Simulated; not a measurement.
## Scatterers in a linear Co chain

Wanted: T(E), conductance and thermopower of the chain with each of a few defects.

Calculated with an electronic-structure code; DFT PBEsol, plane waves, PAW; relaxation of a chain's period, in the first sound run; inputs show where later runs differ.

## (1) The structure

The cell holds 1 atom: 1 Co. Its edges and angles: a = 7.500 Å, b = 7.500 Å, c = 2.344 Å, α = 90.0°, β = 90.0°, γ = 90.0°. Vacuum lies along a and b. The structure's axis is c.

## (2) The relaxed wire

Band widths follow the bond lengths, so the chain is relaxed first. The atoms and the third cell vector are free; the box across stays fixed as vacuum. Moments are seeded so that a magnetic state can form if it lies lower. A Fermi-Dirac smearing is set since the result may be a metal. The pressure printed is a third of the stress's trace over the whole box, vacuum included; only the stress along the axis is relaxed.

File input.yaml:

```yaml
crystal:
  lattice:
    - [7.5, 0.0, 0.0]
    - [0.0, 7.5, 0.0]
    - [0.0, 0.0, 2.3436]
  atoms:
    - { symbol: Co, position: [0.5, 0.5, 0.0], spin: 2.0 }
magnetization:
  spin_polarized: true
kpoints:
  mp_grid: { grid: [1, 1, 35] }
scf:
  occupations: { method: fermi_dirac, width: 0.05 }
hamiltonian:
  xc: pbesol
relax:
  cell: { fix: [a, b, alpha, beta, gamma] }
  max_steps: 60
```

On the command line:

```sh
dft run input.yaml --threads 4 --pin off --max-ram 8192MiB --backend cpu --events-out ev --progress --plain --runs-dir out
```

Numbers of over 12 decimals in the logs are rounded to 6 here.

Log:

```text
Engine: dft, aarch64-unknown-linux-gnu
Pseudopotentials: kind: paw
Pseudopotential: Co, paw, valence charge 17, recommended cutoff 420 eV (normal), Co.paw
Functional definition: PBEsol
  exchange = pbesol_x
  correlation = pbesol_c
Crystal: 1 atoms, lattice volume = 131.827 Å³
Basis set: ecut = 420 eV, 2551 PW (Γ), exchange–correlation on 108×108×32 points (8 copies of the dense FFT grid, shifted against one another)
Bands: 14, of which v1, the nominal top of the filled ones, is band 9 counted from 1 (8 counted from 0)
Symmetry: 16 space group operations
Space group: P4/mmm (ITA 123), of the structure as read, at distance tolerance 5.1e-5 Å
Magnetic group: BNS 123.339 (UNI 999), of the structure as read, at distance tolerance 5.1e-5 Å
k-points: 18 of 35
Non-local potential: Co, projectors of the file, l = 0: 3, l = 1: 2, l = 2: 3, l = 3: 1
PAW form: soft (Blöchl's): semilocal exchange-correlation on the pseudo side does not see the compensation charge
PAW frozen core: Co, regenerated for the run's functional, and the local potential with it (the file was generated under x = pbe(κ = 0.804, μ = 0.219515), c = pbe(β = 0.066725))
PAW one-centre angular grid: Co, 590 points (default); XC on 64 Gauss nodes
Initial density: superposition of atomic densities (neutral atoms: chi_scale 0, normalization atom)
Starting moments: Σ|m| = 2 μB on 1 of 1 site
Initial wavefunctions: pseudopotential atomic-orbital guess
Functional: x = pbesol(κ = 0.804, μ = 0.123457), c = pbesol(β = 0.046)
SCF iter   1: F=—  HF=-5088.304578 eV  |F-HF|=—  |Δ(HF+E_count)|=         —  Δρ=3.06e-2 (↑3.06e-2 ↓9.85e-3)  dr2=1.13e0  dr2_m=3.95e-1  M=2.334 μB ∫|m|=2.340 μB  β_m=0.30  ethr=3.10e-3  ⟨swp⟩=5.4  Hψ=2934  notcnv=0
Mixer restart at iter 1: flushing history
preconditioner: auto → LDOS  [metal: Δε(μ)=0.033 eV  Ē_g=6.231 eV  σ=0.050 eV  W_gap=0.16  n_scr=20 (ndim 8)  ℏωp=9.7 eV  f_vac=0.695  D(μ)=4.24/eV (n_scr^D=24)]
spin=Collinear: LDOS preconditioning applied to the charge; magnetization (m = ρ↑ − ρ↓) channel mixes plain (no charge-response kernel on spin).
SCF iter   2: F=—  HF=-5088.717852 eV  |F-HF|=—  |Δ(HF+E_count)|=   4.13e-1  Δρ=1.73e-2 (↑1.73e-2 ↓1.08e-2)  dr2=3.39e-1  dr2_m=2.10e-1  M=2.344 μB ∫|m|=2.355 μB  β_m=0.53  ethr=3.10e-3  ⟨swp⟩=2.5  Hψ=1134  notcnv=0  defer=7
SCF iter   3: F=—  HF=-5089.164155 eV  |F-HF|=—  |Δ(HF+E_count)|=   4.46e-1  Δρ=3.25e-3 (↑3.25e-3 ↓2.15e-3)  dr2=1.93e-2  dr2_m=5.56e-3  M=2.314 μB ∫|m|=2.339 μB  β_m=0.60  ethr=2.00e-3  ⟨swp⟩=3.0  Hψ=949  notcnv=0  defer=7
SCF iter   4: F=—  HF=-5089.207816 eV  |F-HF|=—  |Δ(HF+E_count)|=         —  Δρ=1.41e-3 (↑1.41e-3 ↓1.04e-3)  dr2=2.20e-3  dr2_m=4.90e-4  M=2.308 μB ∫|m|=2.334 μB  β_m=0.60  ethr=1.14e-4  ⟨swp⟩=2.4  Hψ=1071  notcnv=0  defer=7
Mixer restart at iter 4: flushing history
SCF iter   5: F=—  HF=-5089.396850 eV  |F-HF|=—  |Δ(HF+E_count)|=         —  Δρ=1.96e-2 (↑9.78e-4 ↓1.96e-2)  dr2=7.33e-2  dr2_m=1.18e-1  M=2.311 μB ∫|m|=2.334 μB  β_m=1.00  ethr=1.29e-5  ⟨swp⟩=2.1  Hψ=629  notcnv=0  defer=7
Mixer restart at iter 5: flushing history
SCF iter   6: F=—  HF=-5089.256977 eV  |F-HF|=—  |Δ(HF+E_count)|=   1.40e-1  Δρ=9.90e-4 (↑7.51e-4 ↓9.90e-4)  dr2=3.72e-4  dr2_m=7.60e-4  M=2.311 μB ∫|m|=2.333 μB  β_m=0.60  ethr=2.94e-4  ⟨swp⟩=2.7  Hψ=990  notcnv=0  defer=7
SCF iter   7: F=—  HF=-5089.257800 eV  |F-HF|=—  |Δ(HF+E_count)|=   8.23e-4  Δρ=6.92e-4 (↑3.18e-4 ↓6.92e-4)  dr2=1.78e-4  dr2_m=2.78e-4  M=2.311 μB ∫|m|=2.331 μB  β_m=0.80  ethr=2.19e-6  ⟨swp⟩=2.7  Hψ=1195  notcnv=0  defer=8
SCF iter   8: F=—  HF=-5089.258299 eV  |F-HF|=—  |Δ(HF+E_count)|=   4.99e-4  Δρ=3.82e-4 (↑3.82e-4 ↓3.23e-4)  dr2=3.22e-4  dr2_m=2.15e-6  M=2.311 μB ∫|m|=2.332 μB  β_m=0.64  ethr=1.05e-6  ⟨swp⟩=2.0  Hψ=990  notcnv=0  defer=8
SCF iter   9: F=—  HF=-5089.258217 eV  |F-HF|=—  |Δ(HF+E_count)|=   8.23e-5  Δρ=4.96e-5 (↑4.96e-5 ↓4.41e-5)  dr2=7.68e-7  dr2_m=2.37e-6  M=2.311 μB ∫|m|=2.331 μB  β_m=0.82  ethr=1.05e-6  ⟨swp⟩=2.6  Hψ=910  notcnv=0  defer=8
SCF iter  10: F=—  HF=-5089.258218 eV  |F-HF|=—  |Δ(HF+E_count)|=   1.53e-6  Δρ=1.23e-5 (↑6.19e-6 ↓1.23e-5)  dr2=3.44e-8  dr2_m=7.92e-8  M=2.311 μB ∫|m|=2.331 μB  β_m=0.82  ethr=4.52e-9  ⟨swp⟩=2.1  Hψ=938  notcnv=0  defer=8
SCF iter  11: F=-5089.258218 eV  HF=-5089.258218 eV  |F-HF|=1.00e-8  |Δ(HF+E_count)|=   6.38e-8  Δρ=1.33e-6 (↑1.33e-6 ↓1.25e-6)  dr2=1.42e-9  dr2_m=1.26e-9  M=2.311 μB ∫|m|=2.331 μB  ethr=2.03e-10  ⟨swp⟩=1.8  Hψ=1616  notcnv=0
SCF 1 converged in 11 iterations: F = -5089.258218 eV  dr2 = 1.42e-9
  greatest PAW one-centre occupation: 1.003 electrons in one spin orbital (limit 2), on the Co atom at site 0 (counted from 0), in its partial waves of l = 1
relax step   1: F+E_penalty+E_count = -5089.25821823 eV  Δ(F+E_penalty+E_count) = +0.000e0 eV  max|allowed force component| = 0.000e0 eV/Å  Δτ_max = 0.0000 Å  P = -1.012 GPa  Ω = 131.827 Å³  fix = [a, b, alpha, beta, gamma]  reactions: a -0.144, b -0.144 GPa  (11 SCF iters, dr2 threshold 1.00e-7 eV, accepted)
Crystal: 1 atoms, lattice volume = 128.447 Å³
Basis set: ecut = 420 eV, 2511 PW (Γ), exchange–correlation on 108×108×32 points (8 copies of the dense FFT grid, shifted against one another)
Initial density: handed on by an earlier stage of this run
Starting moments: Σ|m| = 2 μB on 1 of 1 site; this step starts from the density that it was given
Initial wavefunctions: those handed on with the density
iter 1 solved again at ethr=1.27e-5 eV; its pass at ethr=3.10e-3 eV (dr2=2.17e-3 eV) is discarded
SCF iter   1: F=—  HF=-5089.307919 eV  |F-HF|=—  |Δ(HF+E_count)|=         —  Δρ=1.30e-3 (↑6.55e-4 ↓1.30e-3)  dr2=2.60e-3  dr2_m=2.54e-4  M=2.310 μB ∫|m|=2.329 μB  β_m=0.65  ethr=1.27e-5  ⟨swp⟩=2.4  Hψ=3436  notcnv=0
preconditioner: auto → Resta (q_TF=auto, 1.948 Å⁻¹)  ε∞=3.5  [insulator: Δε(μ)=0.142 eV  Ē_g=6.275 eV  σ=0.050 eV  W_gap=0.61  n_scr=20 (ndim 8)  ℏωp=9.8 eV  f_vac=0.719  D(μ)=1.53/eV (n_scr^D=8)  ε∞_Penn≈3.5  vacuum switching on, ρ_ref=2.9e-3 e/Å³]
spin=Collinear: Resta preconditioning applied to the charge; magnetization (m = ρ↑ − ρ↓) channel mixes plain (no charge-response kernel on spin).
SCF iter   2: F=—  HF=-5089.307349 eV  |F-HF|=—  |Δ(HF+E_count)|=   5.71e-4  Δρ=1.08e-3 (↑1.08e-3 ↓8.13e-4)  dr2=2.53e-3  dr2_m=4.16e-5  M=2.308 μB ∫|m|=2.326 μB  β_m=0.36  ethr=1.27e-5  ⟨swp⟩=2.0  Hψ=1006  notcnv=0
SCF iter   3: F=—  HF=-5089.307421 eV  |F-HF|=—  |Δ(HF+E_count)|=   7.20e-5  Δρ=2.93e-4 (↑2.48e-4 ↓2.93e-4)  dr2=2.66e-4  dr2_m=2.75e-5  M=2.308 μB ∫|m|=2.326 μB  β_m=0.60  ethr=1.27e-5  ⟨swp⟩=2.0  Hψ=733  notcnv=0
[...]
SCF iter  14: F=—  HF=-5089.375078 eV  |F-HF|=—  |Δ(HF+E_count)|=   2.59e-6  Δρ=2.64e-5 (↑3.05e-6 ↓2.64e-5)  dr2=2.55e-7  dr2_m=1.80e-7  M=2.202 μB ∫|m|=2.234 μB  β_m=0.68  ethr=2.51e-9  ⟨swp⟩=2.8  Hψ=978  notcnv=0  defer=5
SCF iter  15: F=—  HF=-5089.375078 eV  |F-HF|=—  |Δ(HF+E_count)|=   6.69e-7  Δρ=6.87e-6 (↑2.02e-6 ↓6.87e-6)  dr2=2.70e-8  dr2_m=1.21e-8  M=2.202 μB ∫|m|=2.234 μB  β_m=0.84  ethr=1.50e-9  ⟨swp⟩=2.0  Hψ=785  notcnv=0  defer=5
SCF iter  16: F=-5089.375078 eV  HF=-5089.375078 eV  |F-HF|=1.59e-9  |Δ(HF+E_count)|=   4.23e-8  Δρ=8.44e-7 (↑7.32e-7 ↓8.44e-7)  dr2=1.63e-9  dr2_m=3.21e-11  M=2.202 μB ∫|m|=2.234 μB  ethr=1.59e-10  ⟨swp⟩=2.5  Hψ=1826  notcnv=0
SCF 3 converged in 16 iterations: F = -5089.375078 eV  dr2 = 1.63e-9
  greatest PAW one-centre occupation: 1.004 electrons in one spin orbital (limit 2), on the Co atom at site 0 (counted from 0), in its partial waves of l = 1
relax step   3: F+E_penalty+E_count = -5089.37507827 eV  Δ(F+E_penalty+E_count) = -6.673e-2 eV  max|allowed force component| = 0.000e0 eV/Å  Δτ_max = 0.0000 Å  P = -0.484 GPa  Ω = 122.021 Å³  energy of the carried Pulay correction = +9.671e-4 eV  fix = [a, b, alpha, beta, gamma]  reactions: a -0.128, b -0.128 GPa  (16 SCF iters, dr2 threshold 1.00e-7 eV, accepted)
[...]
relax step   4: F+E_penalty+E_count = -5089.35855887 eV  Δ(F+E_penalty+E_count) = +1.652e-2 eV  max|allowed force component| = 0.000e0 eV/Å  Δτ_max = 0.0000 Å  P = +0.697 GPa  Ω = 115.594 Å³  energy of the carried Pulay correction = +1.642e-3 eV  fix = [a, b, alpha, beta, gamma]  (8 SCF iters, dr2 threshold 1.00e-7 eV, rejected (line search))
[...]
relax step   5: F+E_penalty+E_count = -5089.38495710 eV  Δ(F+E_penalty+E_count) = -9.879e-3 eV  max|allowed force component| = 0.000e0 eV/Å  Δτ_max = 0.0000 Å  P = -0.149 GPa  Ω = 119.847 Å³  energy of the carried Pulay correction = +1.192e-3 eV  fix = [a, b, alpha, beta, gamma]  reactions: a -0.127, b -0.127 GPa  (12 SCF iters, accepted)
[...]
relax step   6: F+E_penalty+E_count = -5089.38522715 eV  Δ(F+E_penalty+E_count) = -2.700e-4 eV  max|allowed force component| = 0.000e0 eV/Å  Δτ_max = 0.0000 Å  P = -0.077 GPa  Ω = 119.427 Å³  energy of the carried Pulay correction = +1.235e-3 eV  fix = [a, b, alpha, beta, gamma]  reactions: a -0.127, b -0.127 GPa  (6 SCF iters, dr2 threshold 9.40e-8 eV, accepted)
Basis set: ecut = 420 eV, 2335 PW (Γ), exchange–correlation on 108×108×30 points (8 copies of the dense FFT grid, shifted against one another)
Initial wavefunctions: pseudopotential atomic-orbital guess (no wavefunctions were taken with the density)
iter 1 solved again at ethr=2.88e-7 eV; its pass at ethr=3.10e-3 eV (dr2=4.89e-5 eV) is discarded
SCF iter   1: F=—  HF=-5089.384265 eV  |F-HF|=—  |Δ(HF+E_count)|=         —  Δρ=9.14e-5 (↑7.20e-5 ↓9.14e-5)  dr2=3.27e-6  dr2_m=4.19e-7  M=2.199 μB ∫|m|=2.224 μB  β_m=0.65  ethr=2.88e-7  ⟨swp⟩=3.1  Hψ=4292  notcnv=0
preconditioner: auto → LDOS  [metal: Δε(μ)=0.073 eV  Ē_g=6.753 eV  σ=0.050 eV  W_gap=0.32  n_scr=8 (ndim 8)  ℏωp=10.2 eV  f_vac=0.726  D(μ)=2.22/eV (n_scr^D=12)]
spin=Collinear: LDOS preconditioning applied to the charge; magnetization (m = ρ↑ − ρ↓) channel mixes plain (no charge-response kernel on spin).
SCF iter   2: F=—  HF=-5089.384265 eV  |F-HF|=—  |Δ(HF+E_count)|=   4.85e-7  Δρ=2.95e-5 (↑2.16e-5 ↓2.95e-5)  dr2=6.77e-7  dr2_m=5.97e-8  M=2.199 μB ∫|m|=2.224 μB  β_m=0.62  ethr=1.92e-8  ⟨swp⟩=2.4  Hψ=794  notcnv=0
SCF iter   3: F=—  HF=-5089.384265 eV  |F-HF|=—  |Δ(HF+E_count)|=   1.13e-7  Δρ=1.58e-5 (↑1.06e-5 ↓1.58e-5)  dr2=3.18e-7  dr2_m=1.04e-8  M=2.199 μB ∫|m|=2.224 μB  β_m=0.55  ethr=3.98e-9  ⟨swp⟩=2.4  Hψ=758  notcnv=0
SCF iter   4: F=—  HF=-5089.384265 eV  |F-HF|=—  |Δ(HF+E_count)|=   2.19e-8  Δρ=3.67e-6 (↑2.19e-6 ↓3.67e-6)  dr2=5.76e-9  dr2_m=7.93e-9  M=2.199 μB ∫|m|=2.224 μB  β_m=0.78  ethr=1.87e-9  ⟨swp⟩=2.2  Hψ=699  notcnv=0
SCF iter   5: F=—  HF=-5089.384265 eV  |F-HF|=—  |Δ(HF+E_count)|=   3.83e-8  Δρ=2.09e-6 (↑2.09e-6 ↓1.02e-6)  dr2=6.89e-9  dr2_m=3.27e-10  M=2.199 μB ∫|m|=2.224 μB  β_m=0.62  ethr=3.39e-11  ⟨swp⟩=2.1  Hψ=825  notcnv=0
SCF iter   6: F=—  HF=-5089.384265 eV  |F-HF|=—  |Δ(HF+E_count)|=   1.72e-9  Δρ=9.03e-7 (↑9.03e-7 ↓3.17e-7)  dr2=1.16e-9  dr2_m=1.07e-10  M=2.199 μB ∫|m|=2.224 μB  β_m=0.73  ethr=3.39e-11  ⟨swp⟩=2.1  Hψ=660  notcnv=0
SCF iter   7: F=—  HF=-5089.384265 eV  |F-HF|=—  |Δ(HF+E_count)|=  3.27e-11  Δρ=1.14e-7 (↑1.14e-7 ↓9.71e-8)  dr2=2.33e-11  dr2_m=1.55e-12  M=2.199 μB ∫|m|=2.224 μB  β_m=0.65  ethr=6.81e-12  ⟨swp⟩=2.2  Hψ=718  notcnv=0
SCF iter   8: F=-5089.384265 eV  HF=-5089.384265 eV  |F-HF|=0.00e0  |Δ(HF+E_count)|=   2.34e-9  Δρ=2.80e-8 (↑1.56e-8 ↓2.80e-8)  dr2=2.04e-13  dr2_m=3.80e-13  M=2.199 μB ∫|m|=2.224 μB  ethr=1.00e-12  ⟨swp⟩=4.1  Hψ=1897  notcnv=0
SCF 7 converged in 8 iterations: F = -5089.384265 eV  dr2 = 2.04e-13
relax step   7: F+E_penalty+E_count = -5089.38426509 eV  Δ(F+E_penalty+E_count) = +9.621e-4 eV  max|allowed force component| = 0.000e0 eV/Å  Δτ_max = 0.0000 Å  P = -0.080 GPa  Ω = 119.427 Å³  fix = [a, b, alpha, beta, gamma]  reactions: a -0.129, b -0.129 GPa  stress off target by 1.75e-2 GPa on what of the cell is left free  SCF on the basis re-selected at this cell (its energy is not comparable with the rows above)  (8 SCF iters)
basis re-selected at this cell: Δ(F+E_penalty+E_count) = +9.621e-4 eV, ΔP = -0.003 GPa vs the last step (what re-selecting the basis moved, of the pressure what is left beyond the Pulay correction that the steps carried, after the strain that the cell walked since its last selection, with what the two solves' SCF thresholds leave and, on support functions, any second-order correction that the steps lacked; it is no measure of the basis error at this ecutwfc). The dense FFT grid was sized anew with the basis: this SCF ran on 54×54×15 points, the steps before it on 54×54×16, so part of this shift can come from that change (see relax.cell in the input reference). [rest of the remark cut]
SCF converged after 8 iterations
Magnetization: 2.1994 μB (9.5997 up, 7.4003 down)
Absolute magnetization: 2.2236 μB (∫|ρ↑−ρ↓|, with the PAW one-centre terms)
Spin contamination: 0.0140 ħ² per cell (⟨S²⟩ above its minimum at these occupations)
Per-site moments (μB) at R_I (Å): [(2.021811, 0.875798)]
Free energy (F): -5089.384265 eV
Harris-Foulkes:  -5089.384265 eV  (|F-HF|=0.00e0)
Internal energy: -5089.365819 eV  (E = F + TS)
E sigma→0 (E₀):  -5089.375042 eV
Entropy (-TS):   -0.018446 eV (-18.446 meV/atom)
Fermi energy:    -2.499915 eV
--- Per-component energies (eV) ---
  E_band       = -595.420928
  E_kinetic    = 451.958845
  E_local      = -7269.776152  (includes V_loc(G=0)·N_el)
  E_nonlocal   = 466.387816
  E_hartree    = 3227.991961
  E_xc         = -152.949979
  E_vxc        = -198.044570  (∫ρ·V_xc dr)
  E_paw        = -1490.813250  (= ΣΔE_a)
  E_vpaw       = -501.930875  (= ΣTr[D̂ρ^β])
  E_aug_tail   = 0.000061  (compensation charges beyond the density's cutoff)
  E_ewald      = -322.353539
  E_core_change = 0.188419  (= ΣΔE_core)
  E_smearing   = -0.018446  (= −TS)
  E_closure    = 0.000000  (closes the sum)
  Σ components = -5089.384265   (vs F -5089.384265, Δ=0.00e0)
--- Forces (eV/Å), atoms counted from 1 ---
  atom   1  Co     0.00000000     0.00000000     0.00000000
  max |Σ_I F_I| component: 0.00e0 eV/Å
--- Stress (GPa, compression-positive) ---
       -0.128934       0.000000       0.000000
        0.000000      -0.128934       0.000000
        0.000000       0.000000       0.017515
  P = ⅓ Tr σ = -0.0801 GPa (-0.801 kbar)
--- Relaxed structure (6 steps of the walk, 5 accepted, 1 SCFs on fresh bases) ---
  F+E_penalty+E_count = -5089.38426509 eV   max|allowed force component| = 0.000e0 eV/Å   (the final SCF, on the basis selected at the relaxed cell)
  cell:  # Å, volume = 119.4270 Å³
    - [7.5, 0.0, 0.0]
    - [0.0, 7.5, 0.0]
    - [0.0, 0.0, 2.123147]
  atoms:
    - { symbol: Co, position: [0.5, 0.5, 0.0] }
```

The job ended after 9.8 s (4 threads of Arm Neoverse V1, shared host; peak memory 0.41 GiB).

Relaxation path:

| step | energy less that of the first step (eV) | largest force component (eV/Å) | pressure (GPa) | volume (Å³) |
| --- | --- | --- | --- | --- |
| 1 | 0.0000 | 0.0000 | -1.01 | 131.83 |
| 2 | -0.0501 | 0.0000 | -0.74 | 128.45 |
| 3 | -0.1169 | 0.0000 | -0.48 | 122.02 |
| 4 | -0.1003 | 0.0000 | 0.70 | 115.59 |
| 5 | -0.1267 | 0.0000 | -0.15 | 119.85 |
| 6 | -0.1270 | 0.0000 | -0.08 | 119.43 |
| 7* | -0.1260 | 0.0000 | -0.08 | 119.43 |

Relaxation steps marked * repeat the geometry before them on a plane-wave basis chosen anew for their cell, so energy and pressure can jump there. Relaxation step 4 was tried and not accepted.

| cell as run | before | after | change |
| --- | --- | --- | --- |
| c (Å) | 2.344 | 2.123 | -9.4 % |

Final coordinates:

```xyz
1
Lattice="7.5000 0.0000 0.0000 0.0000 7.5000 0.0000 0.0000 0.0000 2.1231" Properties=species:S:1:pos:R:3
Co    3.7500    3.7500    0.0000
```

Numbers from this step:

* energy at zero smearing: -5089.3750 eV
* total moment: 2.199 μB
* absolute moment: 2.224 μB
* cell length along the wire: 2.123 Å

Site moment by atom:

| atom | site moment (μB) |
| --- | --- |
| Co1 | 2.02 |

The cell's length comes to 2.123 Å with an absolute moment of 2.22 μB a cell.

(Continued in part 2 of 6.)

[Logs are printed without paths, hosts, clocks, repeated set-up lines and the standing remarks that a program may print on its own settings, such as how far it seeks lower states.]

[Hosts, paths, dates, database ids (printed as entryN), source tags and the programs' standing remarks are cut or masked in the printed files.]
